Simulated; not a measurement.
# TeAs2S2 (tetradymite) (R-3m): the gap up the ladder of methods

Wanted: a ladder of band gaps for TeAs2S2 (tetradymite) (R-3m), from density functionals to G0W0.

Main program and level: unnamed code; density functionals, hybrids and G0W0, plane waves, PAW.

The structure was built from a prototype and need not be the compound's stable phase.

### Step 1. Starting point

The structure is trigonal, space group R-3m (No. 166). Conventional cell: a = 3.759 Å, b = 3.759 Å, c = 27.076 Å, α = 90.00°, β = 90.00°, γ = 120.00°. Nearest to As lie 3 S at 2.52 Å and 3 Te at 2.93 Å. Nearest to S lie 3 As at 2.52 Å. Nearest to Te lie 6 As at 2.93 Å. Farther neighbours and most contacts between anions are not listed.

The structure was relaxed with PBE-D3(BJ). The structure type comes from a generator and need not be one that this composition takes. The runs that relaxed it are not among those shown. Spin-orbit coupling is left out unless a step names it. The default PAW set here is soft_2. Its files were made with PBE.

### Step 2. PBE on the 8×8×8 mesh

Levels along a band path and on the mesh show where this functional puts the band edges.

This step: DFT, PBE, plane waves, PAW.

File input.yaml:

```yaml
crystal:
  lattice:
    - [1.8797108042, 1.0852515388, 9.0251901195]
    - [-1.8797108042, 1.0852515388, 9.0251901195]
    - [0.0, -2.1705030777, 9.0251901195]
  atoms:
    - { symbol: As, position: [0.4058369195, 0.4058369195, 0.4058369195] }
    - { symbol: As, position: [0.5941630805, 0.5941630805, 0.5941630805] }
    - { symbol: S, position: [0.2131932066, 0.2131932066, 0.2131932066] }
    - { symbol: S, position: [0.7868067934, 0.7868067934, 0.7868067934] }
    - { symbol: Te, position: [0.0, 0.0, 0.0] }
kpoints:
  mp_grid: { grid: [8, 8, 8] }
  band_path:
    path:
      - [[0.0, 0.0, 0.0], [0.5, 0.5, 0.5], [0.8242003, 0.1757997, 0.5]]
      - [[0.5, -0.1757997, 0.1757997], [0.5, 0.0, 0.0], [0.0, 0.0, 0.0], [0.33789985, -0.33789985, 0.0]]
      - [[0.66210015, 0.0, 0.33789985], [0.5, 0.0, 0.5], [0.0, 0.0, 0.0]]
    npoints: 10
hamiltonian:
  xc: pbe
scf:
  occupations: { method: fermi_dirac, width: 0.02 }
  n_extra_bands: 5
output:
  eigenvalues: true
  forces: true
  stress: true
  write_density: true
  write_potential: true
  elf: true
  volumetric_format: npy
```

On the command line:

```
dft run input.yaml --threads 3 --pin off --max-ram 64512MiB --backend cuda --events-out ev --progress --plain --runs-dir out --devices 1 --max-vram 24GiB  # rebuilt from the run's record
```

Numbers of over 12 decimals in the logs are rounded to 6 here.

Output:

```text
basis.fft_grid_basis auto: the FFT boxes are laid along the combinations [[1, -1, 0], [0, 1, 0], [0, -1, 1]] of the cell's own vectors, 3.759, 9.283 and 3.759 Å long. The dense box has 27×64×27 points. Along the cell's own vectors, as sized, it would have 64×64×64, 5.62 times as many. Of the 12 symmetry operations that the crystal satisfies within crystal.symmetry.tolerance (time reversal apart; of a slab, those that [...]
scf.n_extra_bands = 5 over 29 filled bands (N_el = 58.0): the run solves 34 bands
GPUs: using 1 of 1 available (devices: 1).
Engine: dft, x86_64-unknown-linux-gnu
Pseudopotentials: kind: paw
Pseudopotential: As, paw, valence charge 15, recommended cutoff 420 eV (normal), As.paw
Pseudopotential: S, paw, valence charge 6, recommended cutoff 420 eV (normal), S.paw
Pseudopotential: Te, paw, valence charge 16, recommended cutoff 420 eV (normal), Te.paw
Functional definition: PBE
  parameter kappa = 0.804
  parameter beta = 0.066725
  exchange = pbe_x(kappa = kappa, mu = beta*pi^2/3)
  correlation = pbe_c(beta = beta)
device memory: the entry about to start is reckoned to put 4.1 GiB on a device that reports 66.4 GiB free (of which the cap on the GPU budget leaves the run 24.0 GiB)
GPU FFT provider: cuFFT
GPU libraries: cuBLAS 13.8.2, cuFFT 12.4.0, cuSOLVER 12.3.4
Crystal: 5 atoms, lattice volume = 110.466 Å³
Basis set: ecut = 420 eV, 2167 PW (Γ), FFT grids on a1−a2, a2, −a2+a3, exchange–correlation on 54×128×54 points (8 copies of the dense FFT grid, shifted against one another)
Bands: 34, of which v1, the nominal top of the filled ones, is band 29 counted from 1 (28 counted from 0)
Symmetry: 12 space group operations
Space group: R-3m (ITA 166), of the structure as read, at distance tolerance 4.8e-5 Å
k-points: 65 of 512
Non-local potential: As, projectors of the file, l = 0: 2, l = 1: 2, l = 2: 3, l = 3: 1
Non-local potential: S, projectors of the file, l = 0: 2, l = 1: 2, l = 2: 2
Non-local potential: Te, projectors of the file, l = 0: 2, l = 1: 2, l = 2: 2, l = 3: 2
PAW form: soft (Blöchl's): semilocal exchange-correlation on the pseudo side does not see the compensation charge
PAW one-centre angular grid: As, 590 points (default); XC on 64 Gauss nodes
PAW one-centre angular grid: S, 110 points (default); XC on 64 Gauss nodes
PAW one-centre angular grid: Te, 590 points (default); XC on 64 Gauss nodes
Initial density: superposition of atomic densities (neutral atoms: chi_scale 0, normalization atom), corrected by the library's trained network
Initial wavefunctions: pseudopotential atomic-orbital guess
GPU buffer pool allocated for 46656 grid points (all kernels)
GPU transforms: local potential and band sums: pruned to the plane-wave sphere, on 25×64×25
Functional: x = pbe(κ = 0.804, μ = 0.219515), c = pbe(β = 0.066725)
SCF iter   1: F=—  HF=-18496.084752 eV  |F-HF|=—  |Δ(HF+E_count)|=         —  Δρ=3.35e-3  dr2=5.27e-2  ethr=1.77e-3  ⟨swp⟩=7.4  Hψ=9839  notcnv=0
preconditioner: auto → Resta (q_TF=auto, 2.451 Å⁻¹)  ε∞=5.8  [insulator: Δε(μ)=0.622 eV  Ē_g=8.546 eV  σ=0.020 eV  W_gap=1.00  n_scr=30 (ndim 8)  ℏωp=18.7 eV  f_vac=0.011  D(μ)=0.00/eV (n_scr^D=0)  ε∞_Penn≈5.8]
SCF iter   2: F=—  HF=-18496.078964 eV  |F-HF|=—  |Δ(HF+E_count)|=   5.79e-3  Δρ=9.52e-4  dr2=2.69e-3  ethr=9.09e-5  ⟨swp⟩=3.0  Hψ=3326  notcnv=0
SCF iter   3: F=—  HF=-18496.079023 eV  |F-HF|=—  |Δ(HF+E_count)|=   5.92e-5  Δρ=5.43e-4  dr2=2.67e-4  ethr=4.64e-6  ⟨swp⟩=2.0  Hψ=2548  notcnv=0
SCF iter   4: F=—  HF=-18496.079345 eV  |F-HF|=—  |Δ(HF+E_count)|=   3.22e-4  Δρ=9.20e-5  dr2=1.23e-5  ethr=4.60e-7  ⟨swp⟩=2.0  Hψ=3278  notcnv=0
SCF iter   5: F=—  HF=-18496.079438 eV  |F-HF|=—  |Δ(HF+E_count)|=   9.32e-5  Δρ=3.93e-5  dr2=2.28e-6  ethr=2.12e-8  ⟨swp⟩=2.0  Hψ=4095  notcnv=0
SCF iter   6: F=—  HF=-18496.079440 eV  |F-HF|=—  |Δ(HF+E_count)|=   2.17e-6  Δρ=1.48e-5  dr2=3.34e-7  ethr=3.93e-9  ⟨swp⟩=2.0  Hψ=3762  notcnv=0
SCF iter   7: F=-18496.079441 eV  HF=-18496.079441 eV  |F-HF|=4.55e-8  |Δ(HF+E_count)|=   3.14e-7  Δρ=5.50e-6  dr2=4.07e-8  ethr=1.72e-10  ⟨swp⟩=10.0  Hψ=16457  notcnv=0
SCF 1 converged in 7 iterations: F = -18496.079441 eV  dr2 = 4.07e-8
  Residual-converged pass: ⟨swp⟩=1.0  Hψ=2471  notcnv=0  max |occ|·‖R‖ = 7.0e-9 eV (tolerance 1.0e-8 eV)  dr2=4.07e-8  dr2_onsite=2.07e-8  max |Δocc| = 2.6e-17
[...]
device memory: the entry about to start is reckoned to put 3.6 GiB on a device that reports 66.4 GiB free (of which the cap on the GPU budget leaves the run 24.0 GiB)
NSCF: frozen V_eff on 73 k-points, pencils in batches of 32, up to order 152
SCF converged after 7 iterations
Free energy (F): -18496.079441 eV
Harris-Foulkes:  -18496.079441 eV  (|F-HF|=4.55e-8)
Internal energy: -18496.079441 eV  (E = F + TS)
E sigma→0 (E₀):  -18496.079441 eV
Fermi energy:    9.315962 eV
--- Per-component energies (eV) ---
  E_band       = -738.657097
  E_kinetic    = 595.534841
  E_local      = -5947.229278  (includes V_loc(G=0)·N_el)
  E_nonlocal   = -1593.770643
  E_hartree    = 3282.588531
  E_xc         = -476.388402
  E_vxc        = -436.553216  (∫ρ·V_xc dr)
  E_paw        = -9530.663740  (= ΣΔE_a)
  E_vpaw       = 78.186825  (= ΣTr[D̂ρ^β])
  E_aug_tail   = -0.000163  (compensation charges beyond the density's cutoff)
  E_ewald      = -4826.150587
  E_smearing   = -0.000000  (= −TS)
  E_closure    = 0.000000  (closes the sum)
  Σ components = -18496.079441   (vs F -18496.079441, Δ=0.00e0)
--- Forces (eV/Å), atoms counted from 1 ---
  atom   1  As     0.00000000    -0.00000000     0.01386091
  atom   2  As    -0.00000000     0.00000000    -0.01386091
  atom   3  S      0.00000000     0.00000000    -0.00351824
  atom   4  S     -0.00000000    -0.00000000     0.00351824
  atom   5  Te    -0.00000000    -0.00000000    -0.00000000
  max |Σ_I F_I| component: 1.30e-18 eV/Å
--- Stress (GPa, compression-positive) ---
        2.904915       0.000000      -0.000000
        0.000000       2.904915      -0.000000
       -0.000000      -0.000000       2.961204
  P = ⅓ Tr σ = 2.9237 GPa (29.237 kbar)
--- Band table (eV; the first three rows and the last of 65) ---
  k-point 0: bands = [... 25 lower, 6.9158, 8.7846, 8.7846, 8.9328, 9.8976, 9.8976, 9.9603, 11.7106, ... 1 higher]
  k-point 1: bands = [... 25 lower, 7.7154, 8.2285, 8.5697, 8.6309, 10.0784, 10.4476, 10.7830, 11.5328, ... 1 higher]
  k-point 2: bands = [... 25 lower, 7.1701, 7.9697, 8.4589, 8.6915, 10.2047, 10.7791, 10.8183, 12.2387, ... 1 higher]
  k-point 64: bands = [... 25 lower, 7.5226, 8.6742, 8.6742, 8.9124, 9.9336, 10.2174, 10.2174, 11.4011, ... 1 higher]
```

Elapsed: 3.9 s, on 1 × NVIDIA H100 80GB HBM3 (shared by 3 runs) with 3 threads of AMD EPYC 7R13 (Zen 3), shared host; peak memory 1.1 GiB.

This step gave:

* pressure: 2.924 GPa
* filled bands: 29
* gap: 0.5355 eV
* valence top at: k = (0.532, 0.468, 0.500)
* conduction bottom at: k = (0.375, -0.500, -0.500)
* least direct gap: 0.5855 eV

Over mesh and path the gap is 0.535 eV, from k = (0.532, 0.468, 0.500) to k = (0.375, -0.500, -0.500). The least direct gap found is 0.585 eV, at k = (0.375, -0.500, -0.500).

### Step 3. PBE+SOC on the 8×8×8 mesh

This run has two-component orbitals with spin-orbit coupling.

This step: DFT, PBE with spin-orbit coupling, plane waves, PAW.

input.yaml, the sections that differ from step 2:

```yaml
kpoints:
  mp_grid: { grid: [8, 8, 8] }
  band_path:
    path:
      - [0.0, 0.0, 0.0]
      - [0.5, 0.5, 0.5]
      - [0.8242003, 0.1757997, 0.5]
      - [0.5, -0.1757997, 0.1757997]
      - [0.5, 0.0, 0.0]
      - [0.33789985, -0.33789985, 0.0]
      - [0.66210015, 0.0, 0.33789985]
      - [0.5, 0.0, 0.5]
      - [0.53242003, 0.46757997, 0.5]
      - [0.375, -0.5, -0.5]
    npoints: 1
scf:
  occupations: { method: fermi_dirac, width: 0.02 }
  n_extra_bands: 10
magnetization:
  noncollinear: true
  spin_orbit: true
# crystal, hamiltonian, output: as in step 2
```

Output:

```text
[...]
GPUs: using 1 of 1 available (devices: 1).
[...]
non-collinear run that drives no moment, with spin-orbit: no starting moment large enough to seed its density (crystal.atoms[].spin), no starting occupations that ask for one, no magnetisation constraint and no magnetic field, so the semilocal B_xc is pinned to zero
[...]
GPU FFT provider: cuFFT
GPU libraries: cuBLAS 13.8.2, cuFFT 12.4.0, cuSOLVER 12.3.4
Crystal: 5 atoms, lattice volume = 110.466 Å³
Basis set: ecut = 420 eV, 2167 PW (Γ), FFT grids on a1−a2, a2, −a2+a3, exchange–correlation on 54×128×54 points (8 copies of the dense FFT grid, shifted against one another)
Bands: 68, of which v1, the nominal top of the filled ones, is band 58 counted from 1 (57 counted from 0)
Symmetry: 12 space group operations + 12 with time reversal
[...]
k-points: 65 of 512
[...]
atom   1  As     0.00000000    -0.00000000     0.02382015
  atom   2  As    -0.00000000     0.00000000    -0.02382015
  atom   3  S      0.00000000     0.00000000    -0.00746629
  atom   4  S     -0.00000000    -0.00000000     0.00746629
  atom   5  Te     0.00000000     0.00000000     0.00000000
  max |Σ_I F_I| component: 3.47e-18 eV/Å
--- Stress (GPa, compression-positive) ---
        2.949496       0.000000      -0.000000
        0.000000       2.949496      -0.000000
       -0.000000      -0.000000       3.040166
  P = ⅓ Tr σ = 2.9797 GPa (29.797 kbar)
--- Band table (eV; the first three rows and the last of 65) ---
  k-point 0: bands = [... 54 lower, 8.9408, 8.9408, 9.0044, 9.0044, 9.7413, 9.7413, 9.9831, 9.9831, ... 6 higher]
  k-point 1: bands = [... 54 lower, 8.5164, 8.5164, 8.7310, 8.7310, 10.0574, 10.0574, 10.4523, 10.4523, ... 6 higher]
  k-point 2: bands = [... 54 lower, 8.4510, 8.4510, 8.7380, 8.7380, 10.1908, 10.1908, 10.7606, 10.7606, ... 6 higher]
  k-point 64: bands = [... 54 lower, 8.8853, 8.8853, 8.9107, 8.9107, 9.8815, 9.8815, 10.1844, 10.1844, ... 6 higher]
[key lines of the parts left out:]
SCF converged after 9 iterations
Magnetization: |M| = 0.0000 μB,  M = (+0.0000, +0.0000, +0.0000) μB
Free energy (F): -18499.050088 eV
Fermi energy:    9.327118 eV
```

Run time: 13 s. Hardware: 1 × NVIDIA H100 80GB HBM3 (shared by 3 runs) with 3 threads; peak memory 1.4 GiB; 27 s of CPU time.

Numbers from this step:

```
pressure             : 2.980 GPa
gap                  : 0.4956 eV
valence top at       : k = (0.532, 0.468, 0.500)
conduction bottom at : k = (0.375, -0.500, -0.500)
least direct gap     : 0.5394 eV
```

Over mesh and listed points the gap is 0.496 eV, from k = (0.532, 0.468, 0.500) to k = (0.375, -0.500, -0.500). The least direct gap found is 0.539 eV, at k = (0.375, -0.500, -0.500). PBE+SOC against PBE: 0.496 − 0.535 = −0.039 eV, with the same mesh, set of files (read in its fully relativistic form for the spin-orbit run) and cutoff, and both edges at the same k points. The spin-orbit run sees mesh and listed points alone, so its gap is an upper bound: the coupling can move an edge off these points, and the change over the zone, its sign included where it is small, is not known.

### Step 4. HSE06 on the 4×4×4 mesh

HSE06 mixes in a quarter of exact exchange at short range.

This step: DFT, HSE06, plane waves, PAW.

input.yaml: that of step 3 with these lines changed.

```diff
@@ -12,3 +12,3 @@
 kpoints:
-  mp_grid: { grid: [8, 8, 8] }
+  mp_grid: { grid: [4, 4, 4] }
   band_path:
@@ -27,16 +27,7 @@
 hamiltonian:
-  xc: pbe
+  xc: hse06
 scf:
-  occupations: { method: fermi_dirac, width: 0.02 }
-  n_extra_bands: 10
-magnetization:
-  noncollinear: true
-  spin_orbit: true
+  occupations: { method: fixed }
+  n_extra_bands: 5
 output:
   eigenvalues: true
-  forces: true
-  stress: true
-  write_density: true
-  write_potential: true
-  elf: true
-  volumetric_format: npy
```

Output:

```text
[...]
GPUs: using 1 of 1 available (devices: 1).
[...]
davidson cushion auto → on  (no smearing: the cushion is to keep the highest requested band from converging to the state above it; pin scf.eigensolver.cushion to override)
[...]
GPU FFT provider: cuFFT
GPU libraries: cuBLAS 13.8.2, cuFFT 12.4.0, cuSOLVER 12.3.4
Crystal: 5 atoms, lattice volume = 110.466 Å³
Basis set: ecut = 420 eV, 2167 PW (Γ), FFT grids on a1−a3, a2−a3, a3
[...]
Fermi energy:    8.677928 eV
[...]
--- Band table (eV; the first three rows and the last of 13) ---
  k-point 0: bands = [... 25 lower, 6.3899, 8.4709, 8.4709, 8.6002, 9.9648, 9.9648, 10.1542, 12.0055, ... 1 higher]
  k-point 1: bands = [... 25 lower, 6.6944, 7.5140, 8.0830, 8.3951, 10.3706, 10.9839, 10.9848, 12.5814, ... 1 higher]
  k-point 2: bands = [... 25 lower, 5.0553, 6.1291, 7.7609, 8.0994, 9.9338, 10.8173, 12.3863, 12.7400, ... 1 higher]
  k-point 12: bands = [... 25 lower, 7.2834, 8.3633, 8.3633, 8.5051, 10.1337, 10.3086, 10.3086, 11.6477, ... 1 higher]
[key lines of the parts left out:]
Free energy (F): -18503.261821 eV
```

Run time: 30 s. Hardware: 1 × NVIDIA H100 80GB HBM3 (shared by 3 runs) with 3 threads; peak memory 1.6 GiB; 43 s of CPU time.

Numbers from this step:

```yaml
gap: 0.9492 eV
valence_top_at: k = (0.532, 0.468, 0.500)
conduction_bottom_at: k = (0.375, -0.500, -0.500)
least_direct_gap: 0.9626 eV
exact_exchange_fraction: 0.25
```

Over mesh and listed points the gap is 0.949 eV, from k = (0.532, 0.468, 0.500) to k = (0.375, -0.500, -0.500). The least direct gap found is 0.963 eV, at k = (0.375, -0.500, -0.500). On the 4×4×4 mesh alone the same run gives 1.256 eV, so that mesh misses an edge of HSE06: 1.256 − 0.949 = +0.307 eV. HSE06 against PBE: 0.949 − 0.535 = +0.414 eV. The runs also differ in mesh (8×8×8 and 4×4×4), so how much of this comes from the functional alone is not known.

### Step 5. G0W0@PBE, 6×6×6 mesh, 709 empty bands, screening to 200 eV

G0W0 replaces the xc potential by a self-energy built once from the orbitals of the start. Levels are corrected in the window of bands that the input names, at points of the mesh.

This step: G0W0 on PBE, plane waves, PAW.

File input.yaml:

```yaml
crystal:
  lattice:
    - [1.8797108042, 1.0852515388, 9.0251901195]
    - [-1.8797108042, 1.0852515388, 9.0251901195]
    - [0.0, -2.1705030777, 9.0251901195]
  atoms:
    - { symbol: As, position: [0.4058369195, 0.4058369195, 0.4058369195] }
    - { symbol: As, position: [0.5941630805, 0.5941630805, 0.5941630805] }
    - { symbol: S, position: [0.2131932066, 0.2131932066, 0.2131932066] }
    - { symbol: S, position: [0.7868067934, 0.7868067934, 0.7868067934] }
    - { symbol: Te, position: [0.0, 0.0, 0.0] }
kpoints:
  mp_grid: { grid: [6, 6, 6] }
hamiltonian:
  xc: pbe
scf:
  occupations: { method: fixed }
gw:
  n_empty_bands: 709
  ecut_chi: 200.0
  qp_bands: [v2, c2]
  qp_kpoints: band_edges
  screening: { model: contour_deformation }
```

Output:

```text
GPUs: using 1 of 1 available (devices: 1).
[...]
GPU FFT provider: cuFFT
GPU libraries: cuBLAS 13.8.2, cuFFT 12.4.0, cuSOLVER 12.3.4
Crystal: 5 atoms, lattice volume = 110.466 Å³
Basis set: ecut = 420 eV, 2167 PW (Γ)
Bands: 35, of which v1, the nominal top of the filled ones, is band 29 counted from 1 (28 counted from 0)
Symmetry: 12 space group operations
[...]
k-points: 32 of 216
[...]
1    31     10.6605   -11.4396    -3.5032   -14.8105  0.7290    10.5286    10.5281  root
[...]
31    28      8.6816   -15.3537     0.5738   -14.3612  0.7450     8.2591     8.2629  root
    31    29      8.9062   -17.3041     0.9660   -16.0057  0.7166     8.5713     8.5738  root
    31    30      9.9304   -10.8326    -3.7910   -14.4958  0.7545     9.8029     9.8026  root
    31    31     10.2162   -11.2746    -3.3004   -14.4322  0.7372    10.0738    10.0734  root
[key lines of the parts left out:]
SCF converged after 7 iterations
Free energy (F): -18496.066412 eV
Fermi energy:    8.963115 eV
```

The job ended after 5.4 min (1 × NVIDIA H100 80GB HBM3 (shared by 3 runs) with 3 threads; peak memory 4.9 GiB; 10 min of CPU time).

This step gave:

```
bands summed                                    : 738
RPA ε∞ on this mesh (eigenvalues)               : 20.95, 46.37, 46.37
plane waves in the screening matrix             : 747
G0W0 gap over the corrected points              : 0.9916 eV
k of the valence top                            : 0.3333, -0.5, -0.5
k of the conduction bottom                      : 0, 0, -0.5
starting gap on the mesh                        : 0.8178 eV
Z at the valence top                            : 0.7297
Z at the conduction bottom                      : 0.7550
least direct G0W0 gap over the corrected points : 0.9989 eV
```

Over 24 of 32 irreducible mesh points the G0W0 gap is 0.992 eV, from k = (0.333, -0.500, -0.500) to k = (0.000, 0.000, -0.500). The PBE gap of this run on the mesh is 0.818 eV. The two states that bound the G0W0 gap lie that far apart at the start, so the correction of the gap is 0.992 − 0.818 = +0.174 eV.

(Continued in part 2 of 2.)

[Paths, hosts, dates, memory and timing lines, banners, echoed tables and standing remarks are left out of the program output.]

[Logs are printed without paths, hosts, clocks, repeated set-up lines and the standing remarks that a program may print on its own settings, such as how far it seeks lower states.]

[Runs of the session that timed out or met a known fault of the program may be left out.]

[Cells called generated may have been cut or substituted from an entry of the Crystallography Open Database or the Materials Project.]

[Hosts, paths, dates, database ids (printed as entryN), source tags and the programs' standing remarks are cut or masked in the printed files.]

[Where an RPA ε∞ is given, it is that of the G0W0 mesh and is not shown converged in it. Names of k-points follow the symmetry that the program found, which can be lower than the space group named. Band edges on a path are those of the sampled points; other points can move an edge, and change direct to indirect where valleys lie close.]

[Hybrid gaps are those of their k-mesh and are not shown converged in it.]
